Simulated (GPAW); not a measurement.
Entries from a set of simulations; values are calculated unless marked as measured.

```
! title: Near-edge structure at the Ti K edge of rock-salt (TiN)₁₋ₓ(TiC)ₓ at x = 0.25
! method: X-ray absorption from dipole matrix elements to empty bands, plane-wave PAW PBE (and 2 further levels or steps)
! program: GPAW 26.7.0
! settings of one run: absorber element Ti, edge K, core hole XCH, cutoff 500 eV, 5×5×5 k-mesh, smearing width 0.1 eV, charge keyword -1 e, hole distance 6.027 Å, k mesh spectrum 6×6×6, empty bands 121, core width tabulated 0.94 eV
! cost: 6 runs, 33 min in all on 4 MPI ranks of Intel Xeon Platinum 8488C (Sapphire Rapids), shared host (the runs of this entry)
! notes: The strongest dipole feature below the main edge lies at 4.5 eV (height 0.57); the site lacks an inversion centre, which allows local p–d mixing besides the mixing with the neighbours’ empty states; the run doesn’t separate the two. The holes are only 6.0 Å apart, so the shape is probably not converged with cell size; no larger cell was run here.
! absorber and edge: Ti K, atom 1 of the ground-state input (counted from 1)
! surroundings: 2 C at 2.12 Å, 2 N at 2.13 Å and 2 N at 2.14 Å (octahedral)
! highest intensity below 24 eV: 17.1 eV above the zero, height 2.50
! photon energy of the zero, with the added terms: 4961.0 eV (raw 4983.9 eV; uncertain by a few eV)
CELL_PARAMETERS angstrom
0.00000 4.26200 4.26200
4.26200 0.00000 4.26200
4.26200 4.26200 0.00000
ATOMIC_POSITIONS crystal
Ti 0.00129 0.99682 0.99998
N 0.74956 0.24916 0.24965
Ti 0.00151 0.99737 0.49969
N 0.74941 0.24918 0.74970
Ti 0.00183 0.50126 0.99757
N 0.74943 0.74898 0.24987
Ti 0.00163 0.50148 0.49796
N 0.74948 0.74906 0.74983
Ti 0.49729 0.99678 0.00146
N 0.24933 0.24902 0.24980
Ti 0.49710 0.99698 0.50201
N 0.24908 0.24908 0.74997
Ti 0.49698 0.50081 0.00020
C 0.24952 0.74921 0.24981
Ti 0.49763 0.50124 0.49964
C 0.24940 0.74920 0.74971
```

[Logs are printed without paths, hosts, clocks, repeated set-up lines and the standing remarks that a program may print on its own settings, such as how far it seeks lower states.]

[Hosts, paths, dates, database ids (printed as entryN), source tags and the programs' standing remarks are cut or masked in the printed files.]

[Lists of maxima count a maximum above −3 eV only where it reaches 4 % of the highest in the window and stands out from its surroundings by 2 % of it (1.5 % where it reaches 55 %); shoulders and weaker maxima are passed over, and of the rest the first, up to two pre-edge ones and the few strongest are named.]
